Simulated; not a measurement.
# GeCl2 (model cell, started as fluorite): phonons and vibrational spectra, part 2 of 3

Aim: the vibrations of GeCl2 (model cell, started as fluorite), their spectra, and whether the structure is stable.

DFT PBEsol, scalar-relativistic, plane waves, PAW.

So far. Step 3 (Tight relaxation): The forces vanish by symmetry and the pressure is -0.009 GPa, within the tolerances set. The cell now holds 22.78 Å³/atom. The relaxed cell has a = 6.490 Å (conventional setting).

The structure was built from a prototype and need not be the compound's stable phase.

### Step 4. Modes at Γ

The zone centre comes first: it holds the modes that light can see, as far as symmetry allows. The response to a homogeneous field gives the Born charges and the dielectric tensor, and its change with displacement the Raman tensors.

input.yaml

```yaml
crystal:
  lattice:
    - [0.0, 3.2449479433, 3.2449479433]
    - [3.2449479433, 0.0, 3.2449479433]
    - [3.2449479433, 3.2449479433, 0.0]
  atoms:
    - { symbol: Ge, position: [0.0, 0.0, 0.0] }
    - { symbol: Cl, position: [0.25, 0.25, 0.25] }
    - { symbol: Cl, position: [0.75, 0.75, 0.75] }
kpoints:
  mp_grid: { grid: [8, 8, 8] }
hamiltonian:
  xc: pbesol
scf:
  occupations: { method: fixed }
output:
  eigenvalues: true
phonons:
  method: dfpt
  dielectric: true
  rigid_motions: translations
  raman: true
```

Launch:

```sh
> dft run input.yaml --threads 4 --pin off --max-ram 7168MiB --backend cpu --events-out ev --progress --plain --runs-dir out
```

Numbers of over 12 decimals in the logs are rounded to 6 here.

Output:

```text
[...]
Crystal: 3 atoms, lattice volume = 68.337 Å³
Basis set: ecut = 420 eV, 1363 PW (Γ), exchange–correlation on 64×64×64 points (8 copies of the dense FFT grid, shifted against one another)
Bands: 18, of which v1, the nominal top of the filled ones, is band 14 counted from 1 (13 counted from 0)
Symmetry: 48 space group operations
k-points: 95 of 512 (irreducible under 4 space group operations, time reversal used)
[...]
SCF iter   1: F=—  HF=-6377.050453 eV  |F-HF|=—  |Δ(HF+E_count)|=         —  Δρ=4.13e-3  dr2=1.75e-2  ethr=1.77e-3  ⟨swp⟩=4.1  Hψ=7100  notcnv=0  defer=95
[...]
SCF iter   7: F=-6377.044625 eV  HF=-6377.044625 eV  |F-HF|=5.02e-10  |Δ(HF+E_count)|=   4.96e-8  Δρ=2.78e-7  dr2=6.37e-11  ethr=1.00e-12  ⟨swp⟩=7.1  Hψ=11287  notcnv=0
SCF 1 converged in 7 iterations: F = -6377.044625 eV  dr2 = 6.37e-11
[...]
DFPT response loops at Γ: preconditioner auto → none (the input reference at scf.mixing.eps_inf says where Resta's filter doesn't serve); β = 0.50; Broyden in place of MSR1
── the response to a field inside a basis, on 8×8×8 k-points: an SCF that follows is theirs, and a resumed run solves both again ──
Bands: 15, of which v1, the nominal top of the filled ones, is band 14 counted from 1 (13 counted from 0)
k-points: 60
[...]
Eigensolver: Dense (60 Hₖ)
SCF iter   1: F=—  HF=-6377.040025 eV  |F-HF|=—  |Δ(HF+E_count)|=         —  Δρ=1.12e-4  dr2=1.85e-6  ethr=1.00e-1
[...]
SCF iter   6: F=-6377.040025 eV  HF=-6377.040025 eV  |F-HF|=3.64e-12  |Δ(HF+E_count)|=  6.91e-11  Δρ=1.45e-7  dr2=8.47e-12  ethr=1.93e-12
SCF 1 converged in 6 iterations: F = -6377.040025 eV  dr2 = 8.47e-12
[...]
SCF converged after 7 iterations
Free energy (F): -6377.044625 eV
[...]
Internal energy: -6377.044625 eV  (E = F + TS)
E sigma→0 (E₀):  -6377.044625 eV
Fermi energy:    4.340528 eV
[...]
--- Band table (eV; the first three rows and the last of 95) ---
  k-point 0: bands = [... 10 lower, 1.4563, 2.7795, 2.7795, 2.7795, 7.0216, 7.0216, 7.0216, 12.2606]
  k-point 1: bands = [... 10 lower, 1.4375, 2.6941, 2.6941, 3.2715, 7.1423, 7.2034, 7.2034, 12.5207]
  k-point 2: bands = [... 10 lower, 1.4080, 2.4796, 2.4796, 3.9132, 7.6927, 7.6927, 7.7331, 13.1713]
  k-point 94: bands = [... 10 lower, 1.5718, 3.5171, 3.8201, 3.9084, 8.7548, 8.7548, 8.8533, 12.2713]
--- Phonons (Γ-DFPT): 2 representative perturbations + reference, on 95 of 512 k-points (Σ response iterations 7) ---
  k mesh reduced under 4 symmetry operations, with k and −k counted as one. Each operation leaves every solved perturbation unchanged. A smaller set is not considered because the run solves the response to a homogeneous field
  ASR residual: 7.085e-5 → 0.000e0 eV/Å²; symmetrization residual: 3.339e-6 eV/Å²
  ASR residual per site (eV/Å²): 7.08e-5 1.95e-5 1.95e-5
  Γ frequencies (cm⁻¹): -57.92 -57.92 -57.92 0.00 0.00 0.00 197.67 197.67 197.67
  ε∞ (high-frequency dielectric tensor):
        6.169682     0.000000    -0.000000
        0.000000     6.169682     0.000000
       -0.000000     0.000000     6.169682
  softest optical mode at Γ: -57.92 cm⁻¹; the repairs (sum rule, projections) moved no ω² at Γ by more than (0.70 cm⁻¹)²
  Born effective charges Z* (e; rows j = field, columns β = displacement):
    site 0:
         4.06172   -0.00000   -0.00000
        -0.00000    4.06172   -0.00000
        -0.00000   -0.00000    4.06172
    site 1:
        -2.03086    0.00000    0.00000
        -0.00000   -2.03086   -0.00000
        -0.00000   -0.00000   -2.03086
    site 2:
        -2.03086    0.00000   -0.00000
         0.00000   -2.03086    0.00000
         0.00000    0.00000   -2.03086
  Z* charge neutrality: 8.992e-4 e pre-enforcement
  solved inside a basis spanned on kpoints, on 8×8×8 k-points transformed towards the longest dipole: ε∞ is read to err by 1.6e-2, Z* by 1.5e-2 e (field_mesh: kpoints solves on kpoints); Z* is corrected for what the basis lacks
  Raman tensors (in the event stream and the table raman_tensors.tsv): an entry may err by 2.7e-2 Å², one of the second-order susceptibility by 2.0e-19 pm/V (basis, points and sum rule); their sum over the sites missed zero by 1.776e-15 Å² ahead of its enforcement
  optical modes at Γ without the LO–TO term, one row a degenerate level:
      ω (cm⁻¹)  modes    IR ((D/Å)²/amu)  static Raman (Å⁴/amu)  depolarisation
        -57.92      3            31.8262                 0.0000               —
        197.67      3             0.0000               210.9639           0.750
  optical modes at Γ + LO–TO along q̂ = [1.0000, 0.0000, 0.0000]:
      ω (cm⁻¹)  modes    IR ((D/Å)²/amu)  static Raman (Å⁴/amu)  depolarisation
        -57.92      2            21.2174                 0.0000               —
        197.67      3             0.0000               210.9639           0.750
        224.30      1            10.6087                 0.0000               —
  optical modes at Γ + LO–TO along q̂ = [0.0000, 1.0000, 0.0000]:
      ω (cm⁻¹)  modes    IR ((D/Å)²/amu)  static Raman (Å⁴/amu)  depolarisation
        -57.92      2            21.2174                 0.0000               —
        197.67      3             0.0000               210.9639           0.750
        224.30      1            10.6087                 0.0000               —
  optical modes at Γ + LO–TO along q̂ = [0.0000, 0.0000, 1.0000]:
      ω (cm⁻¹)  modes    IR ((D/Å)²/amu)  static Raman (Å⁴/amu)  depolarisation
        -57.92      2            21.2174                 0.0000               —
        197.67      3             0.0000               210.9639           0.750
        224.30      1            10.6087                 0.0000               —
```

Run time: 85 s. Hardware: 4 threads of Arm Neoverse V2, shared host; peak memory 1 GiB.

Reading the cycles: dr2 is the Hartree energy of the density residual (eV), the measure of convergence; HF is the Harris–Foulkes estimate of the energy, which meets the free energy F at convergence.

Numbers from this step:

```yaml
sum_rule_residual_before_enforcement: 7.08e-5 eV/Å²
miss_of_the_charge_sum_rule: 8.99e-4 e
estimated_error_of_the_dielectric_tensor: 0.01625
estimated_error_of_the_born_charges: 0.01492 e
point_group: m-3m
highest_optical_mode_at_the_zone_centre_no_lo_to_term: 197.7 cm⁻¹
lowest_optical_zone_centre_mode: -57.92 cm⁻¹
mean_high_frequency_dielectric_constant: 6.170
largest_born_charge_third_of_the_trace: 4.062 e
top_of_the_zone_centre_spectrum_with_the_field: 224.3 cm⁻¹
```

Without the LO-TO term. Patterns of degenerate modes are one choice out of their space. Modes at Γ, with each element's share of the kinetic energy (negative means imaginary):

| mode | frequency (cm⁻¹) | symmetry | Ge % | Cl % |
| --- | --- | --- | --- | --- |
| 1 | -57.9 | T1u | 49 | 51 |
| 2 | -57.9 | T1u | 49 | 51 |
| 3 | -57.9 | T1u | 49 | 51 |
| 4 | 0.0 | acoustic | 51 | 49 |
| 5 | 0.0 | acoustic | 51 | 49 |
| 6 | 0.0 | acoustic | 51 | 49 |
| 7 | 197.7 | T2g | 0 | 100 |
| 8 | 197.7 | T2g | 0 | 100 |
| 9 | 197.7 | T2g | 0 | 100 |

Displacements in mode 1 (-57.9 cm⁻¹), the largest set to 1:
```
Ge1  0.00 -0.42  0.98
Cl2  0.00  0.43 -1.00
Cl3  0.00  0.43 -1.00
```

Displacements in mode 8 (197.7 cm⁻¹), the largest set to 1:
```
Ge1  0.00  0.00  0.00
Cl2  0.00  0.00  1.00
Cl3  0.00  0.00 -1.00
```

Optical modes at the zone centre, without and with the macroscopic field of the longitudinal modes; each column is sorted by frequency, so a row need not hold one and the same mode. Modes with and without the field, by row:

| rank among optical modes | no field (cm⁻¹) | q along (1, 0, 0) (cm⁻¹) |
| --- | --- | --- |
| 1 | -57.9 | -57.9 |
| 2 | -57.9 | -57.9 |
| 3 | -57.9 | 197.7 |
| 4 | 197.7 | 197.7 |
| 5 | 197.7 | 197.7 |
| 6 | 197.7 | 224.3 |

Born charge (rows field, columns displacement) (e), principal values of the symmetric part by kind of site:

| atom | atoms with these values | low | middle | high | mean |
| --- | --- | --- | --- | --- | --- |
| Ge1 | 1 | 4.06 | 4.06 | 4.06 | 4.06 |
| Cl2 | 2 | -2.03 | -2.03 | -2.03 | -2.03 |

In full for Ge1:

```
4.06 0.00 0.00
0.00 4.06 0.00
0.00 0.00 4.06
```

High-frequency dielectric tensor:

```
6.17 0.00 0.00
0.00 6.17 0.00
0.00 0.00 6.17
```

Activity x (w_L - w)^4 (n + 1)/w, 532 nm, 300 K; imaginary modes are left out; modes without the macroscopic field alone. Raman lines, with heights relative to the strongest:

| position (cm⁻¹) | label | relative intensity |
| --- | --- | --- |
| 198 | T2g | 100 |

Before it was imposed, the acoustic sum rule was missed by 7.1e-5 eV/Å² and the charge sum rule by 9.0e-4 e. Small misses are needed for a sound result but don't prove that mesh and cutoff are converged. The lowest optical mode is imaginary, 57.9i cm⁻¹, so the energy falls along it.

### Step 5. Response at finite wavevector

Stability and thermal properties need the whole zone. Linear response on a 4×4×4 q mesh gives force constants as far as a supercell of that size would, and the tensors from the zone-centre run are typed in so that the long-range dipole term is interpolated apart.

input.yaml, the sections that differ from step 4:

```yaml
phonons:
  method: dfpt
  qmesh: [4, 4, 4]
  temperatures: { t_max: 1000, t_step: 50 }
  qpath:
    path:
      - [[0.0, 0.0, 0.0], [0.5, 0.0, 0.5], [0.625, 0.25, 0.625]]
      - [[0.375, 0.375, 0.75], [0.0, 0.0, 0.0], [0.5, 0.5, 0.5], [0.5, 0.25, 0.75], [0.5, 0.0, 0.5]]
    npoints: 10
  non_analytic_term:
    high_frequency_dielectric_tensor: [[6.1697, 0.0, 0.0], [0.0, 6.1697, 0.0], [0.0, 0.0, 6.1697]]
    born_effective_charges:
      - { species: Ge, tensor: [[4.0617, 0.0, 0.0], [0.0, 4.0617, 0.0], [0.0, 0.0, 4.0617]] }
      - { species: Cl, tensor: [[-2.0309, 0.0, 0.0], [0.0, -2.0309, 0.0], [0.0, 0.0, -2.0309]] }
      - { species: Cl, tensor: [[-2.0309, 0.0, 0.0], [0.0, -2.0309, 0.0], [0.0, 0.0, -2.0309]] }
    source: "zone-centre run at this cell"
# crystal, kpoints, hamiltonian, scf, output: as in step 4
```

Output:

```text
Warning: phonons: the dynamical matrix that this run interpolates holds no multipole term above the dipole-dipole one, and a site of this crystal is no centre of inversion, so its interpolated transverse optical and acoustic branches and sound speeds can stay off near Gamma, and the density of states and the thermodynamics with them. What a run solves at a wave vector of phonons.qpoints, Gamma apart, where the deck admits one, is free of this, and under fd what a larger phonons.supercell samples
[...]
Crystal: 3 atoms, lattice volume = 68.337 Å³
Basis set: ecut = 420 eV, 1363 PW (Γ), exchange–correlation on 64×64×64 points (8 copies of the dense FFT grid, shifted against one another)
Bands: 18, of which v1, the nominal top of the filled ones, is band 14 counted from 1 (13 counted from 0)
Symmetry: 48 space group operations
k-points: 29 of 512
[...]
SCF iter   1: F=—  HF=-6377.050437 eV  |F-HF|=—  |Δ(HF+E_count)|=         —  Δρ=4.15e-3  dr2=1.77e-2  ethr=1.77e-3  ⟨swp⟩=4.2  Hψ=2157  notcnv=0  defer=30
[...]
SCF iter   8: F=-6377.044625 eV  HF=-6377.044625 eV  |F-HF|=3.64e-12  |Δ(HF+E_count)|=  6.67e-10  Δρ=2.87e-8  dr2=6.65e-13  ethr=1.00e-12  ⟨swp⟩=9.2  Hψ=3124  notcnv=0
SCF 1 converged in 8 iterations: F = -6377.044625 eV  dr2 = 6.65e-13
  Residual-converged pass: ⟨swp⟩=1.1  Hψ=641  notcnv=0  max |occ|·‖R‖ = 6.9e-9 eV (tolerance 1.0e-8 eV)  dr2=6.65e-13  dr2_onsite=9.24e-14  max |Δocc| = 0.0e0
[...]
NSCF: frozen V_eff on 29 k-points
[...]
DFPT response loops at q = (0, 0, 0) (fractional): preconditioner auto → none (the input reference at scf.mixing.eps_inf says where Resta's filter doesn't serve); β = 0.50; Broyden in place of MSR1
[...]
SCF converged after 8 iterations
Free energy (F): -6377.044625 eV
[...]
Internal energy: -6377.044625 eV  (E = F + TS)
E sigma→0 (E₀):  -6377.044625 eV
Fermi energy:    4.340526 eV
[...]
--- Band table (eV; the first three rows and the last of 29) ---
  k-point 0: bands = [... 10 lower, 1.4563, 2.7795, 2.7795, 2.7795, 7.0216, 7.0216, 7.0216, 12.2606]
  k-point 1: bands = [... 10 lower, 1.4375, 2.6941, 2.6941, 3.2715, 7.1423, 7.2034, 7.2034, 12.5207]
  k-point 2: bands = [... 10 lower, 1.4080, 2.4796, 2.4796, 3.9132, 7.6927, 7.6927, 7.7331, 13.1713]
  k-point 28: bands = [... 10 lower, 1.5718, 3.5171, 3.8201, 3.9084, 8.7548, 8.7548, 8.8533, 12.2713]
--- Phonons (Γ-DFPT): 2 representative perturbations + reference (Σ response iterations 7) ---
  ASR residual: 3.256e-5 → 0.000e0 eV/Å²; symmetrization residual: 2.572e-6 eV/Å²
  ASR residual per site (eV/Å²): 1.89e-5 3.26e-5 3.26e-5
  Γ frequencies (cm⁻¹): -57.92 -57.92 -57.92 0.00 0.00 0.00 197.67 197.67 197.67
--- Phonons (arbitrary-q DFPT): 8 irreducible q on the 4×4×4 mesh ---
  q = [0.0000, 0.0000, 0.0000] (star 1, of the zone-centre solve; hermiticity 1.94e-6, symmetrization 5.32e-12): -57.92 -57.92 -57.92 -0.00 0.00 0.00 197.67 197.67 197.67
  q = [0.0000, 0.0000, 0.2500] (star 8, 2 solved perturbations on 288 of 512 k-point pairs; hermiticity 7.99e-7, symmetrization 5.76e-12): -62.03 -62.03 70.59 70.59 79.02 172.61 184.74 184.74 209.42
[...]
q = [0.0000, 0.2500, 0.2500] (star 6, 4 solved perturbations in 528 linear systems a pass and spin channel, the states on 164 of 512 k-point pairs; hermiticity 6.01e-7, symmetrization 7.70e-13): -78.61 -78.61 28.10 28.10 123.14 143.31 185.60 185.60 228.26
[...]
sum rule: each row above includes the acoustic sum rule's correction from the zone centre's row sums; it moved no ω² by more than (0.50 cm⁻¹)²
  mesh force constants: q→R imaginary residual 9.32e-18; ASR residual 3.256e-5 → 0.000e0 eV/Å²; symmetrization residual 3.109e-15 eV/Å²
  interpolated dispersion: 63 rows × 9 modes
  density of states and harmonic sums: on the 20×20×20 q-mesh, interpolated from the force constants of a 4×4×4 supercell (with the dipole–dipole term of supplied tensors)
  largest difference from the sums on the solved wave vectors: F 1.41e-2 eV, S 1.89e-5 and C_V 4.75e-6 eV/K
  zero-point energy: 0.057841 eV/cell   skipped modes (ω ≤ 0): 534, of them read as no rigid motion or as one in doubt: 531 (2.054e0 modes/cell left out, lowest -82.60 cm⁻¹)   left out of the sums: 2.28e-1 of the cell's modes: C_V's classical limit lies that fraction below 3 k_B per atom; for a crystal, a wire or a layer, F and S can be off by more, and a phonons.interpolated_qmesh denser along its periods is the remedy for the sampling
```

It took 2.1 min on 4 threads; peak memory 1.6 GiB; 8.1 min of CPU time.

Numbers from this step:

```yaml
sum_rule_residual_before_enforcement: 3.26e-5 eV/Å²
lowest_frequency_on_the_path: -82.60 cm⁻¹
highest_frequency_on_the_path_or_at_a_solved_wavevector: 233.7 cm⁻¹
lowest_mode_on_the_q_mesh_acoustic_modes_at_gamma_apart: -78.61 cm⁻¹
```

Frequencies (cm⁻¹) solved at each irreducible wavevector; negative means imaginary. Frequencies by wavevector, by row:

| q in reciprocal lattice units | star | mode 1 | mode 2 | mode 3 | mode 4 | mode 5 | mode 6 | mode 7 | mode 8 | mode 9 |
| --- | --- | --- | --- | --- | --- | --- | --- | --- | --- | --- |
| 0 0 0 | 1 | -57.9 | -57.9 | -57.9 | 0 | 0 | 0 | 197.7 | 197.7 | 197.7 |
| 0 0 0.25 | 8 | -62 | -62 | 70.6 | 70.6 | 79 | 172.6 | 184.7 | 184.7 | 209.4 |
| 0 0 -0.5 | 4 | -72.2 | -72.2 | 87.7 | 112.2 | 112.2 | 162.7 | 164.9 | 164.9 | 187.2 |
| 0 0.25 0.25 | 6 | -78.6 | -78.6 | 28.1 | 28.1 | 123.1 | 143.3 | 185.6 | 185.6 | 228.3 |
| 0 0.25 -0.5 | 24 | -76.2 | -61.8 | 59.7 | 85.8 | 88 | 138.9 | 165.7 | 173.7 | 220.8 |
| 0 0.25 -0.25 | 12 | -76.4 | -64.4 | 47.1 | 106.3 | 126.9 | 134 | 153 | 182.2 | 213.3 |
| 0 -0.5 -0.5 | 3 | -78.3 | -78.3 | -61 | 44.5 | 44.5 | 166.2 | 167.3 | 167.3 | 233.7 |
| 0.25 -0.5 -0.25 | 6 | -73.4 | -37.4 | 19.9 | 87.7 | 87.7 | 137 | 137 | 180.5 | 227.7 |

Interpolated from a 4×4×4 q mesh, with the LO-TO term (at Γ the limit along the path; where Γ stands inside the path, tables give the limit on arrival). The phonon branches at the labelled points (cm⁻¹):

| point | branch 1 | branch 2 | branch 3 | branch 4 | branch 5 | branch 6 | branch 7 | branch 8 | branch 9 |
| --- | --- | --- | --- | --- | --- | --- | --- | --- | --- |
| Γ | -58 | -58 | 0 | 0 | 0 | 198 | 198 | 198 | 224 |
| halfway | -79 | -79 | 28 | 28 | 123 | 143 | 186 | 186 | 228 |
| X | -78 | -78 | -61 | 45 | 45 | 166 | 167 | 167 | 234 |
| halfway | -77 | -63 | -56 | 44 | 63 | 159 | 165 | 169 | 232 |
| U | -74 | -52 | 39 | 48 | 97 | 140 | 157 | 172 | 228 |
| jump to K | -74 | -52 | 39 | 48 | 97 | 140 | 157 | 172 | 228 |
| halfway | -75 | -56 | 34 | 101 | 103 | 154 | 172 | 190 | 209 |
| Γ | -58 | -58 | 0 | 0 | 0 | 198 | 198 | 198 | 224 |
| halfway | -62 | -62 | 71 | 71 | 79 | 173 | 185 | 185 | 209 |
| L | -72 | -72 | 88 | 112 | 112 | 163 | 165 | 165 | 187 |
| halfway | -72 | -59 | 67 | 88 | 111 | 140 | 151 | 177 | 215 |
| W | -73 | -37 | 20 | 88 | 88 | 137 | 137 | 180 | 228 |
| halfway | -76 | -51 | -43 | 36 | 78 | 151 | 158 | 174 | 231 |
| X | -78 | -78 | -61 | 45 | 45 | 166 | 167 | 167 | 234 |

The phonon branches as a text plot (rows in cm⁻¹):

```
    227 |*******************        ******              *********
    214 |                   ********      ***        ***
    201 |***                        ******   ***   **
    188 |  ******              ******    ****   ***
    174 |   *    ****  ******** ****        ****   *************
    161 |    **   *********    *             *********        ***
    148 |      * *      ** **** *                   *****   **
    135 |       *         ******                      *******
    122 |      **          **  *
    108 |    **              ****              *********
     95 |                ** *   *             **    ** *** **
     82 |   *    *      *        *          **  ***** *  *** *
     69 |              *   *      **       **        **       *
     56 |  *               ****           **           *       *
     43 |        **********    *    *    **             *   * ***
     29 | *    **               **   *   *               *  **
     16 |  ****          *        ****  *                 **
      3 |**                          ***
    -10 |                                                    *
    -23 |
    -36 |                                                ***
    -50 |           *  ****     ******   **             *   ***
    -63 |****        ***   *****  *******  ****    *****      ***
    -76 |    *************** *****             ******************
         Γ           X  U|K            Γ         L        W     X
```

Tetrahedra on a 20×20×20 mesh, mean over bins of 5 cm-1. Interpolated from a 4×4×4 q mesh. Table of phonon density of states by wavenumber; read off at these points:

| wavenumber (cm⁻¹) | phonon density of states (1/cm⁻¹/cell) |
| --- | --- |
| -82 | 0.00868 |
| -72 | 0.128 |
| -68 | 0.0597 |
| -52 | 0.0191 |
| -38 | 9.5e-4 |
| -22 | 6.7e-4 |
| -8 | 7.0e-4 |
| 8 | 0.0012 |
| 22 | 0.00567 |
| 38 | 0.0245 |
| 52 | 0.0339 |
| 68 | 0.0244 |
| 82 | 0.0291 |
| 98 | 0.0470 |
| 112 | 0.0331 |
| 128 | 0.00483 |
| 138 | 0.0614 |
| 142 | 0.0397 |
| 158 | 0.0402 |
| 172 | 0.0646 |
| 178 | 0.101 |
| 188 | 0.0353 |
| 202 | 0.00968 |
| 218 | 0.0367 |
| 222 | 0.0422 |
| 232 | 0.0121 |

[end of part 2 of 3]

[Logs are printed without paths, hosts, clocks, repeated set-up lines and the standing remarks that a program may print on its own settings, such as how far it seeks lower states.]

[Hosts, paths, dates, database ids (printed as entryN), source tags and the programs' standing remarks are cut or masked in the printed files.]
